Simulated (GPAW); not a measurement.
Planning a run of GPAW 26.7.0 on Cd4Se3S (ordered alloy, started on the zincblende lattice) (P-43m). The input:

The structure was built from a prototype and need not be the compound's stable phase.

```python
import json
import numpy as np
from gpaw.mpi import world
from ase import Atoms
from gpaw import GPAW, PW, FermiDirac

atoms = Atoms(['S', 'Cd', 'Se', 'Cd', 'Se', 'Cd', 'Se', 'Cd'],
    cell=[[6.1227147948, 0.0000000000, 0.0000000000],
      [0.0000000000, 6.1227147948, 0.0000000000],
      [0.0000000000, 0.0000000000, 6.1227147948]],
    scaled_positions=[[0.0000000000, 0.0000000000, 0.0000000000],
      [0.7563584174, 0.7563584174, 0.7563584174],
      [0.5000000000, 0.5000000000, 0.0000000000],
      [0.2436415826, 0.2436415826, 0.7563584174],
      [0.5000000000, 0.0000000000, 0.5000000000],
      [0.2436415826, 0.7563584174, 0.2436415826],
      [0.0000000000, 0.5000000000, 0.5000000000],
      [0.7563584174, 0.2436415826, 0.2436415826]],
    pbc=(True, True, True))
calc = GPAW(mode=PW(450),
    xc='PBE',
    kpts={'size': (4, 4, 4), 'gamma': True},
    occupations=FermiDirac(0.001),
    nbands=-10,
    convergence={'density': 1e-6, 'bands': -3},
    maxiter=100,
    txt='gs.txt')
atoms.calc = calc
res = {'energy': atoms.get_potential_energy()}
kpts = calc.get_ibz_k_points()
res['kpts'] = kpts
res['eigenvalues'] = [calc.get_eigenvalues(kpt=k) for k in range(len(kpts))]
res['n_electrons'] = calc.get_number_of_electrons()
calc.write('gs.gpw')

if world.rank == 0:
    with open('result.json', 'w') as f:
        json.dump(res, f, default=lambda x: x.tolist())
```

```sh
mpirun -n 4 gpaw python run.py
```

**Question.** Estimate wall time and host memory on 4 MPI ranks of Arm Neoverse V2, shared host.

It took 35 s; on shared hardware allow 18 s to 70 s. Peak host memory was 0.78 GiB.

[Paths, hosts, dates, memory and timing lines, banners, echoed tables and standing remarks are left out of the program output.]

[Logs are printed without paths, hosts, clocks, repeated set-up lines and the standing remarks that a program may print on its own settings, such as how far it seeks lower states.]

[Runs of the session that timed out or met a known fault of the program may be left out.]

[Hosts, paths, dates, database ids (printed as entryN), source tags and the programs' standing remarks are cut or masked in the printed files.]
